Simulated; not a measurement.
# Simulated STM of Pb(111)-c(4x2)-Ce surface alloy, part 2 of 2

What would an STM show on Pb(111)-c(4x2)-Ce surface alloy at several biases?

Plane-wave DFT, LDA, built-in PAW (the session's first sound run).

So far, work function, upper face (eV): step 2 (relaxing the slab) 3.74.

**3. Band densities for the images (continued)**

Band density in the ca plane at fractional y = 0.499, with atoms of Pb and Ce within 0.2 Å of it.

Ten steps, logarithmic in the rise over the least value, from '0' (0.0 Å⁻³) to '9' (1.2 Å⁻³), each cell a mean:
```
22222222222222222233332233332210000000000000
23222222222222212223333334432110000000000000
33222333222221111222333456542110000000000000
32332233222221111122333478863210000000000000
32333233222211111122233489974210000000000000
32332233222221111122333478863210000000000000
33222333222222111223333456542110000000000000
22222222222222212223333334432110000000000000
22222222222222222233332233332210000000000000
22222222222222222222222233333211000000000000
22222222222222222222222333333221000000000000
23222322222222112222223333333321000000000000
32222232222221111122223332323321000000000000
32333233222211111112223323432321000000000000
32333233222211111112223323432321000000000000
32222232222221111122223332323321000000000000
23222322222222112222222333333321000000000000
22222222222222222222222333333221000000000000
22222222222222222222222233333211000000000000
```
Columns run along c (16.0 Å, from fractional 0.28 to 0.88 of the cell), rows up along a (7.0 Å). Atoms in or near the plane, at fractional coordinates: Pb at (0.32, 0.25), Pb at (0.32, 0.75), Pb at (0.63, 0.25), Ce at (0.62, 0.75).

By hand: a state at energy E under a flat barrier decays with κ = 0.512 √(barrier in eV) Å⁻¹. For the window at +0.2 V the mean barrier is 3.72 − (+0.10) = 3.62 eV, so κ = 0.97 Å⁻¹ for states at the zone centre; the fit gives 1.04 Å⁻¹. It is larger, as for states with momentum along the surface, which decay faster.

Over the biases and setpoints the corrugation runs from 0.33 to 1.0 Å.

**4. A changed input**

A run with a changed input: it repeats the earlier run that gave the images with kpoints.mp_grid.grid from [10, 10, 1] to [2, 3, 1]; its output block differs too.

The input, input.yaml:

```yaml
crystal:
  lattice:
    - [7.0003571337, 0.0, 0.0]
    - [0.0, 6.0624871134, 0.0]
    - [0.0, 0.0, 26.8016514975]
  atoms:
    - { symbol: Pb, position: [0.0, 0.0, 0.3171446357] }
    - { symbol: Pb, position: [0.25, 0.5, 0.3171446357] }
    - { symbol: Pb, position: [0.5, 0.0, 0.3171446357] }
    - { symbol: Pb, position: [0.75, 0.5, 0.3171446357] }
    - { symbol: Pb, position: [0.0, 0.66666667, 0.4237755212] }
    - { symbol: Pb, position: [0.25, 0.16666667, 0.4237755212] }
    - { symbol: Pb, position: [0.5, 0.66666667, 0.4237755212] }
    - { symbol: Pb, position: [0.75, 0.16666667, 0.4237755212] }
    - { symbol: Pb, position: [0.0068658759, 0.3248558015, 0.5274575123] }
    - { symbol: Pb, position: [0.25, 0.8275371279, 0.5333970308] }
    - { symbol: Pb, position: [0.4931341241, 0.3248558015, 0.5274575123] }
    - { symbol: Pb, position: [0.75, 0.852186827, 0.5286821534] }
    - { symbol: Pb, position: [-0.0070177399, -0.0008379099, 0.6306347522] }
    - { symbol: Pb, position: [0.25, 0.504636621, 0.6314431472] }
    - { symbol: Pb, position: [0.5070177399, -0.0008379099, 0.6306347522] }
    - { symbol: Ce, position: [0.75, 0.4993803321, 0.6222239702] }
kpoints:
  mp_grid: { grid: [2, 3, 1] }
hamiltonian:
  xc: lda
scf:
  occupations: { method: fermi_dirac, width: 0.05 }
  convergence: { dr2_threshold: 1.0e-09 }
  n_extra_bands: 31
efield:
  axis: 3
  dipole_correction: true
  ramp_position: 0.97
  ramp_width: 0.06
output:
  band_densities: [{ e_range: [-0.7, 0] }, { e_range: [0, 0.7] }]
  write_potential: true
  write_density: true
  volumetric_format: npy
```

Launch:

```console
$ dft run input.yaml --threads 4 --pin off --max-ram 6144MiB --backend cpu --events-out ev --progress --plain --runs-dir out
```

Run time: 26 s. Hardware: 4 threads of AMD EPYC 7B13 (Zen 3), shared host; peak memory 2.7 GiB.

```
                                      quantity  this run  earlier run  difference
                work function, upper face (eV)     3.724        3.719      0.0049
                work function, lower face (eV)     4.087        4.085      0.0024
                 dipole along the normal (e·Å)   0.08533      0.08590     -5.8e-4
                decay constant at -0.7 V (Å⁻¹)     1.124        1.131     -0.0078
corrugation at -0.7 V, setpoint from 2.5 Å (Å)    0.6647       0.5691       0.096
                decay constant at +0.7 V (Å⁻¹)    0.9409       0.9671      -0.026
corrugation at +0.7 V, setpoint from 2.5 Å (Å)     1.193        1.034        0.16
```

What moves beyond 0.01 in its unit (for the dipole 0.5 % and 5e-5 e·Å, for corrugations under 0.1 Å a tenth of their size): corrugation at +0.7 V, setpoint from 2.5 Å (+0.159 Å), corrugation at -0.7 V, setpoint from 2.5 Å (+0.0956 Å), decay constant at +0.7 V (-0.0262 Å⁻¹) and dipole along the normal (-0.000576 e·Å).

The change shows in the results, which are not taken further.

**5. The same run with other settings**

Another changed input: it repeats the earlier run that gave the images with kpoints.mp_grid.grid from [10, 10, 1] to [7, 7, 1] and total_charge to 1; its output block differs too.

Changes to input.yaml since step 4:

```diff
@@ -23,3 +23,3 @@
 kpoints:
-  mp_grid: { grid: [2, 3, 1] }
+  mp_grid: { grid: [7, 7, 1] }
 hamiltonian:
@@ -40 +40,2 @@
   volumetric_format: npy
+total_charge: 1
```

It took 0.03 s on 4 threads; peak memory 0.044 GiB.

The program refused the input before any cycle.

The program's message: “Error: efield: with total_charge ≠ 0 without external_charges — the saw-weighted dipole of a charged cell depends on the ramp position (the isolated-slab reference a dipole correction restores does no …”

**6. Results**

- work function: 3.72 eV
- filled states, sample bias -0.2 V, setpoint the mean density at 2.5 Å: corrugation 0.50 Å, highest over Pb
- filled states, sample bias -0.2 V, setpoint the mean density at 4 Å: corrugation 0.39 Å, highest 1.8 Å off the nearest upper atom (Pb)
- filled states, sample bias -0.7 V, setpoint the mean density at 2.5 Å: corrugation 0.57 Å, highest over Pb
- filled states, sample bias -0.7 V, setpoint the mean density at 4 Å: corrugation 0.33 Å, highest over Pb
- filled states, sample bias -1.5 V, setpoint the mean density at 2.5 Å: corrugation 0.71 Å, highest over Pb
- filled states, sample bias -1.5 V, setpoint the mean density at 4 Å: corrugation 0.39 Å, highest over Pb
- empty states, sample bias +0.2 V, setpoint the mean density at 2.5 Å: corrugation 0.72 Å, highest over Ce
- empty states, sample bias +0.2 V, setpoint the mean density at 4 Å: corrugation 0.50 Å, highest 1.9 Å off the nearest upper atom (Pb)
- empty states, sample bias +0.7 V, setpoint the mean density at 2.5 Å: corrugation 1.0 Å, highest over Ce
- empty states, sample bias +0.7 V, setpoint the mean density at 4 Å: corrugation 0.70 Å, highest over Ce
- empty states, sample bias +1.5 V, setpoint the mean density at 2.5 Å: corrugation 0.99 Å, highest over Ce
- empty states, sample bias +1.5 V, setpoint the mean density at 4 Å: corrugation 0.58 Å, highest over Ce

**Reading.** The bright spots lie over Pb or, by bias and height, over a site between the upper atoms in the filled states and over Ce or, by bias and height, over a site between the upper atoms in the empty states, with corrugations from 0.33 to 1.0 Å. Atoms moved by up to 1.6 Å in the relaxation, so the end structure is to be read from its coordinates and not from the name. Between 3 and 5 Å the density falls as exp(−2κz) with κ from 0.86 to 1.13 Å⁻¹, so the current drops by a factor of 5.6 to 9.6 per ångström. The Tersoff-Hamann model takes an s-wave tip and leaves out forces between tip and sample. Images nearer than 3 Å are at the edge of what it can describe. The in-plane cell was held at the value typed in, not relaxed. The main runs have no spin polarisation; a magnetic state could lie lower and would change these results. Spin-orbit coupling is left out, which matters for the bands of elements this heavy.

[Logs are printed without paths, hosts, clocks, repeated set-up lines and the standing remarks that a program may print on its own settings, such as how far it seeks lower states.]

[Hosts, paths, dates, database ids (printed as entryN), source tags and the programs' standing remarks are cut or masked in the printed files.]
